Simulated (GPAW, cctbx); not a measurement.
# KCdF3: what bonding does to one electron reflection, worked out

KCdF3, Pm-3m (no. 221), a = 4.4276 Å, b = 4.4276 Å, c = 4.4276 Å, α = 90.00°, β = 90.00°, γ = 90.00°.

| atom | mult. | x | y | z |
| --- | --- | --- | --- | --- |
| Cd1 | 1 | 1/2 | 1/2 | 1/2 |
| K1 | 1 | 0 | 0 | 0 |
| F1 | 3 | 0 | 1/2 | 1/2 |

The structure was built from the perovskite structure type, with a starting volume within about 10 % of a database entry's, and then relaxed; it need not be the stable form.

A DFT run (GPAW, PBE, 550 eV, 4×4×4 k-points, Fermi–Dirac width 0.05 eV) gives the static X-ray structure factor of 111 as 4.376 e for the conventional cell; superposed free atoms give 5.071 e. **Problem.** Find the Fourier component V of the crystal potential and the two-beam extinction distance at 300 kV in both cases.

## 1. Geometry

The cell volume is Ω = 86.80 Å³ and d(111) = 2.5563 Å, so g = 1/d = 0.3912 Å⁻¹.

## 2. The nuclei

Electrons feel nuclei as well as electrons, so the nuclear charges are summed with the same phases.

Phase sums Σ exp(2πi h·x), turned so that the total is real and positive: Cd +1.000, K -1.000, F -3.000. Then F_Z = 48 × (+1.000) + 19 × (-1.000) + 9 × (-3.000) = 2.00 e. The electron term has the same sign for this reflection.

## 3. Mott–Bethe

Poisson's equation, term by term, gives V = (e/4πε₀)(F_Z − F)/(πΩg²), with e/4πε₀ = 14.3996 V Å.

The prefactor is 14.3996 × 2.5563²/(π × 86.80) = 0.34508 V per electron. Free atoms: (2.00 − 5.071) × 0.34508 = -1.060 V. Crystal: (2.00 − 4.376) × 0.34508 = -0.820 V. F changes by -13.71 % and V by -22.6 %: the same 0.69 e is measured against F_Z − F = -3.1 e in place of F = 5.1 e.

## 4. Extinction distance

In the two-beam case ξ = 1/(λU) with U = 2γm₀eV/h², that is ξ = 150.41 V Å²/(γλV).

At 300 kV, λ = 0.01969 Å and γ = 1.5871. Free atoms: ξ = 4542 Å. Crystal: ξ = 5871 Å. The thickness fringes go as sin²(πt/ξ), so the two patterns slip by a quarter of a period when t|1/ξ₁ − 1/ξ₀| = 1/4, at t ≈ 502 nm. Thermal motion, absorption and many-beam coupling, left out here, change a real pattern.

## 5. Answer

V(111) is -0.82 V against -1.06 V, and ξ is 5871 against 4542 Å. Limits: static atoms, two beams.

What the underlying runs cost (KCdF3), on shared hosts:

| program | run | level | atoms | k-mesh | cutoff | hardware | wall time |
| --- | --- | --- | --- | --- | --- | --- | --- |
| GPAW | relaxation | PBE | 5 | 3×3×3 | 900 eV | 4 MPI ranks of Arm Neoverse V2 | 12 s |
| GPAW | SCF and density | PBE | 5 | 4×4×4 | 550 eV | 4 MPI ranks of Arm Neoverse V2 | 6 s |
| cctbx | structure factors | – | – | – | – | 1 thread of Arm Neoverse V2 | 0.23 s |

Each time is that of one step. Some steps read the files of earlier runs, which need not all be listed here.
